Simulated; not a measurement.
# What other settings do to the phonons of InBi (model cell, started as NiAs type), part 2 of 2

Aim: a phonon run on InBi (model cell, started as NiAs type) at the usual settings, then tests of other inputs against it.

DFT PBEsol, scalar-relativistic, plane waves, PAW.

So far, highest frequency on the path or at a solved wavevector (cm⁻¹): step 3 (response at finite wavevector) 119.

The structure was built from a prototype and need not be the compound's stable phase.

**5. Test: response accuracy low**

The change under test: response accuracy low. The key sets when the response loops end. Against the base run the input also has a 2×2×2 q mesh.

input.yaml

```yaml
crystal:
  lattice:
    - [4.1817776876, 0.0, 0.0]
    - [-2.0908888438, 3.6215257104, 0.0]
    - [0.0, 0.0, 7.8990694207]
  atoms:
    - { symbol: In, position: [0.0, 0.0, 0.0] }
    - { symbol: In, position: [0.0, 0.0, 0.5] }
    - { symbol: Bi, position: [0.3333333333, 0.6666666667, 0.25] }
    - { symbol: Bi, position: [0.6666666667, 0.3333333333, 0.75] }
kpoints:
  mp_grid: { grid: [12, 12, 6] }
hamiltonian:
  xc: pbesol
scf:
  occupations: { method: methfessel_paxton, width: 0.2 }
output:
  eigenvalues: true
phonons:
  method: dfpt
  qmesh: [2, 2, 2]
  temperatures: { t_max: 1000, t_step: 50 }
  qpath:
    path:
      - [[0.0, 0.0, 0.0], [0.5, 0.0, 0.0], [0.33333333, 0.33333333, 0.0], [0.0, 0.0, 0.0], [0.0, 0.0, 0.5], [0.5, 0.0, 0.5], [0.33333333, 0.33333333, 0.5], [0.0, 0.0, 0.5]]
      - [[0.5, 0.0, 0.5], [0.5, 0.0, 0.0]]
      - [[0.33333333, 0.33333333, 0.5], [0.33333333, 0.33333333, 0.0]]
    npoints: 10
  response_accuracy: low
```

Command:

```
$ dft run input.yaml --threads 4 --pin off --max-ram 7168MiB --backend cpu --events-out ev --progress --plain --runs-dir out
```

Numbers of over 12 decimals in the logs are rounded to 6 here.

The program printed:

```text
[...]
Crystal: 4 atoms, lattice volume = 119.627 Å³
Basis set: ecut = 420 eV, 2301 PW (Γ), exchange–correlation on 60×60×108 points (8 copies of the dense FFT grid, shifted against one another)
Bands: 34, of which v1, the nominal top of the filled ones, is band 28 counted from 1 (27 counted from 0)
Symmetry: 24 space group operations
k-points: 76 of 864
[...]
SCF iter   1: F=—  HF=-35534.549590 eV  |F-HF|=—  |Δ(HF+E_count)|=         —  Δρ=2.82e-3  dr2=8.40e-3  ethr=1.77e-3  ⟨swp⟩=6.2  Hψ=11486  notcnv=0
[...]
SCF iter  10: F=-35534.545245 eV  HF=-35534.545245 eV  |F-HF|=2.18e-11  |Δ(HF+E_count)|=  1.46e-11  S|Δr|=    0.00e0  Δρ=2.37e-8  dr2=1.11e-12  ethr=1.00e-12  ⟨swp⟩=9.4  Hψ=12526  notcnv=0
SCF 1 converged in 10 iterations: F = -35534.545245 eV  dr2 = 1.11e-12
[...]
SCF iter   4: F=-35534.545245 eV  HF=-35534.545245 eV  |F-HF|=7.28e-12  |Δ(HF+E_count)|=  1.16e-10  S|Δr|=    0.00e0  Δρ=3.76e-8  dr2=2.23e-12  ethr=1.00e-12  ⟨swp⟩=2.8  Hψ=5108  notcnv=0
SCF 2 converged in 4 iterations: F = -35534.545245 eV  dr2 = 2.23e-12
[...]
SCF converged after 10 iterations
[...]
Free energy (F): -35534.545245 eV
[...]
Internal energy: -35534.548564 eV  (E = F + TS)
E sigma→0 (E₀):  -35534.546075 eV
Entropy (-TS):   0.003319 eV (0.830 meV/atom)
Fermi energy:    10.004287 eV
[...]
--- Band table (eV; the first three rows and the last of 76) ---
  k-point 0: bands = [... 24 lower, 8.8899, 10.5594, 10.5594, 11.1198, 11.1198, 12.1938, 14.2080, 14.2080, ... 2 higher]
  k-point 1: bands = [... 24 lower, 9.6581, 10.5955, 10.5955, 11.0817, 11.0817, 12.1233, 14.1947, 14.1947, ... 2 higher]
  k-point 2: bands = [... 24 lower, 10.6415, 10.6955, 10.6955, 10.9773, 10.9773, 11.8801, 14.1937, 14.1937, ... 2 higher]
  k-point 75: bands = [... 24 lower, 6.3844, 6.3844, 9.5818, 9.5818, 9.7457, 9.7457, 11.2855, 11.2855, ... 2 higher]
[...]
ASR residual: 2.153e-3 → 0.000e0 eV/Å²; symmetrization residual: 1.085e-3 eV/Å²
  ASR residual per site (eV/Å²): 2.15e-3 2.15e-3 2.05e-3 2.05e-3
[...]
--- Phonons (arbitrary-q DFPT): 4 irreducible q on the 2×2×2 mesh ---
[...]
interpolated dispersion: 93 rows × 12 modes
[...]
```

It took 3.1 min on 4 threads of Intel Xeon 6975P-C (Granite Rapids), shared host; peak memory 2.8 GiB; 12 min of CPU time.

This step gave:

| Property | Result |
| --- | --- |
| sum-rule residual before enforcement | 0.002153 eV/Å² |
| lowest frequency on the path | -11.30 cm⁻¹ |
| highest frequency on the path or at a solved wavevector | 115 cm⁻¹ |
| lowest optical zone-centre mode | 57.6 cm⁻¹ |
| lowest mode on the q mesh (acoustic modes at Γ apart) | -8.56 cm⁻¹ |

Frequencies (cm⁻¹) solved at each irreducible wavevector; negative means imaginary. Frequencies by wavevector, by row:

```csv
q in reciprocal lattice units,star,mode 1,mode 2,mode 3,mode 4,mode 10,mode 11,mode 12
0 0 0,1,0,0,0,57.6,95.6,102.3,105.8
0 0 -0.5,1,33.3,33.3,33.3,33.3,87.8,93.4,93.4
0 -0.5 0,3,-8.6,-6.9,12.2,55.5,99.6,106.6,114.8
0 -0.5 -0.5,3,35,35,37.3,37.3,92.7,106.7,106.7
```

Patterns of degenerate modes are one choice out of their space. Modes at Γ, with each element's share of the kinetic energy:

```csv
mode,frequency (cm⁻¹),symmetry,In %,Bi %
1,0.0,acoustic,35,65
2,0.0,acoustic,35,65
3,0.0,acoustic,35,65
4,57.6,E2g,0,100
5,57.6,E2g,0,100
6,69.6,B1g,0,100
7,74.5,E2u,100,0
8,74.5,E2u,100,0
9,95.6,E1u,65,35
10,95.6,E1u,65,35
11,102.3,A2u,65,35
12,105.8,B2u,100,0
```

With response accuracy low the modes at Γ move by less than 0.1 cm⁻¹.

**6. Test: listed wavevectors**

The change under test: listed wavevectors. Wavevectors can be solved one by one, with no interpolation.

input.yaml, the sections that differ from step 5:

```yaml
phonons:
  method: dfpt
  qpoints: [[0.5, 0, 0], [0.5, 0.5, 0], [0.25, 0, 0]]
# crystal, kpoints, hamiltonian, scf, output: as in step 5
```

The program printed:

```text
Engine: dft, x86_64-unknown-linux-gnu
Pseudopotentials: kind: paw
Pseudopotential: In, paw, valence charge 13, recommended cutoff 420 eV (normal), In.paw
Pseudopotential: Bi, paw, valence charge 15, recommended cutoff 420 eV (normal), Bi.paw
Functional definition: PBEsol
  exchange = pbesol_x
  correlation = pbesol_c
Crystal: 4 atoms, lattice volume = 119.627 Å³
Basis set: ecut = 420 eV, 2301 PW (Γ), exchange–correlation on 60×60×108 points (8 copies of the dense FFT grid, shifted against one another)
Bands: 34, of which v1, the nominal top of the filled ones, is band 28 counted from 1 (27 counted from 0)
Symmetry: 24 space group operations
k-points: 76 of 864
Non-local potential: In, projectors of the file, l = 0: 2, l = 1: 2, l = 2: 2, l = 3: 2
Non-local potential: Bi, projectors of the file, l = 0: 2, l = 1: 2, l = 2: 2, l = 3: 2
PAW form: soft (Blöchl's): semilocal exchange-correlation on the pseudo side does not see the compensation charge
PAW frozen core: In, regenerated for the run's functional, and the local potential with it (the file was generated under x = pbe(κ = 0.804, μ = 0.219515), c = pbe(β = 0.066725))
PAW frozen core: Bi, regenerated for the run's functional, and the local potential with it (the file was generated under x = pbe(κ = 0.804, μ = 0.219515), c = pbe(β = 0.066725))
PAW one-centre angular grid: In, 590 points (default); XC on 64 Gauss nodes
PAW one-centre angular grid: Bi, 590 points (default); XC on 64 Gauss nodes
Initial density: superposition of atomic densities (neutral atoms: chi_scale 0, normalization atom), corrected by the library's trained network
Initial wavefunctions: pseudopotential atomic-orbital guess
Functional: x = pbesol(κ = 0.804, μ = 0.123457), c = pbesol(β = 0.046)
SCF iter   1: F=—  HF=-35534.549590 eV  |F-HF|=—  |Δ(HF+E_count)|=         —  Δρ=2.82e-3  dr2=8.40e-3  ethr=1.77e-3  ⟨swp⟩=6.2  Hψ=11486  notcnv=0
preconditioner: auto → Kerker (q_TF=auto, 2.404 Å⁻¹)  [metal: Δε(μ)=0.041 eV  Ē_g=17.530 eV  σ=0.200 eV  W_gap=0.17  n_scr=36 (ndim 8)  ℏωp=25.4 eV  f_vac=0.000  D(μ)=1.95/eV (n_scr^D=4)]
SCF iter   2: F=—  HF=-35534.545831 eV  |F-HF|=—  |Δ(HF+E_count)|=   3.76e-3  S|Δr|=    0.00e0  Δρ=1.25e-3  dr2=2.28e-3  ethr=1.50e-5  ⟨swp⟩=2.0  Hψ=4142  notcnv=0
SCF iter   3: F=—  HF=-35534.545276 eV  |F-HF|=—  |Δ(HF+E_count)|=   5.55e-4  S|Δr|=    0.00e0  Δρ=3.79e-4  dr2=2.81e-4  ethr=4.08e-6  ⟨swp⟩=2.1  Hψ=4014  notcnv=0
SCF iter   4: F=—  HF=-35534.545240 eV  |F-HF|=—  |Δ(HF+E_count)|=   3.55e-5  S|Δr|=    0.00e0  Δρ=1.37e-4  dr2=4.62e-5  ethr=5.03e-7  ⟨swp⟩=1.6  Hψ=2773  notcnv=0
SCF iter   5: F=—  HF=-35534.545240 eV  |F-HF|=—  |Δ(HF+E_count)|=   8.58e-7  S|Δr|=    0.00e0  Δρ=4.40e-5  dr2=4.24e-6  ethr=8.25e-8  ⟨swp⟩=2.9  Hψ=4279  notcnv=0
SCF iter   6: F=—  HF=-35534.545245 eV  |F-HF|=—  |Δ(HF+E_count)|=   5.25e-6  S|Δr|=    0.00e0  Δρ=1.31e-5  dr2=3.44e-7  ethr=7.56e-9  ⟨swp⟩=2.0  Hψ=3099  notcnv=0
SCF iter   7: F=—  HF=-35534.545245 eV  |F-HF|=—  |Δ(HF+E_count)|=   4.07e-8  S|Δr|=    0.00e0  Δρ=2.59e-6  dr2=1.25e-8  ethr=6.14e-10  ⟨swp⟩=3.0  Hψ=4747  notcnv=0
SCF iter   8: F=—  HF=-35534.545245 eV  |F-HF|=—  |Δ(HF+E_count)|=   2.21e-9  S|Δr|=    0.00e0  Δρ=6.54e-7  dr2=4.70e-10  ethr=2.23e-11  ⟨swp⟩=2.1  Hψ=4452  notcnv=0
SCF iter   9: F=—  HF=-35534.545245 eV  |F-HF|=—  |Δ(HF+E_count)|=  8.73e-11  S|Δr|=    0.00e0  Δρ=1.27e-7  dr2=2.60e-11  ethr=1.00e-12  ⟨swp⟩=3.0  Hψ=4851  notcnv=0
SCF iter  10: F=-35534.545245 eV  HF=-35534.545245 eV  |F-HF|=2.18e-11  |Δ(HF+E_count)|=  1.46e-11  S|Δr|=    0.00e0  Δρ=2.37e-8  dr2=1.11e-12  ethr=1.00e-12  ⟨swp⟩=9.4  Hψ=12526  notcnv=0
SCF 1 converged in 10 iterations: F = -35534.545245 eV  dr2 = 1.11e-12
[...]
NSCF: frozen V_eff on 76 k-points
NSCF: frozen V_eff on 242 k-points
DFPT response loops at q = (0, 0, 0) (fractional): preconditioner auto → Kerker (q_TF=auto, 2.404 Å⁻¹) (partly filled bands, converged f_vac=0.000); β = 1.00, the filter's whole step (`scf.mixing.beta` (0.50) is not read by the response loops under this deck's `scf.mixing.preconditioner`; to damp them name `kerker` or `kerker_dos`, under which they read `scf.mixing.beta`, and type it under 1.00, their step now; both keys bind the ground state too); Broyden in place of MSR1
NSCF: frozen V_eff on 872 k-points
DFPT response loops at q = (0.5, 0, 0) (fractional): mixed as the last ones told, above
NSCF: frozen V_eff on 872 k-points
DFPT response loops at q = (0.5, 0.5, 0) (fractional): mixed as the last ones told, above
NSCF: frozen V_eff on 1728 k-points
DFPT response loops at q = (0.25, 0, 0) (fractional): mixed as the last ones told, above
phonons.qpoints, q = [0.25, 0, 0]: its response loops start from zero, take more passes and end by a threshold: the memory limit or budget leaves too little room for the subspace of the ground state's own states beside the solves, or none could be made (phonons.method)
```

Run time: 4 min. Hardware: 4 threads; peak memory 5.1 GiB.

The run was cut off at the time limit after its SCF cycle had converged; no result of it is taken.

The program's message: “Warning: RAYON”

**7. Outcome**

| Item | Value |
| --- | --- |
| highest optical mode at the zone centre (no LO-TO term), base | 106 cm⁻¹ |
| lowest optical zone-centre mode, base | 57.6 cm⁻¹ |
| highest optical mode at the zone centre (no LO-TO term), response accuracy low | 106 cm⁻¹ |
| lowest optical zone-centre mode, response accuracy low | 57.6 cm⁻¹ |

**Reading.** Of the tests that ran, the largest move (5.3 cm⁻¹) comes with looser force threshold. With finite displacements and looser force threshold in place of linear response, the modes at Γ move by up to 5.3 cm⁻¹, and the result is not to be trusted. With response accuracy low the modes at Γ move by less than 0.1 cm⁻¹. With listed wavevectors the run was stopped at its time limit after 241 s, which says nothing on the setting. The base run itself has imaginary modes: it ran to its end, but the structure is not a minimum. With no gap, or one that is small against the smearing, the frequencies hang on the k mesh and the smearing, most of all near Kohn anomalies. Spin-orbit coupling is left out, which can matter for the heavy elements here. The starting cell was built on a prototype and not taken from a measurement, so the phase need not exist. These are harmonic frequencies at zero temperature: anharmonic shifts, linewidths and thermal expansion are left out.

[Logs are printed without paths, hosts, clocks, repeated set-up lines and the standing remarks that a program may print on its own settings, such as how far it seeks lower states.]

[Hosts, paths, dates, database ids (printed as entryN), source tags and the programs' standing remarks are cut or masked in the printed files.]
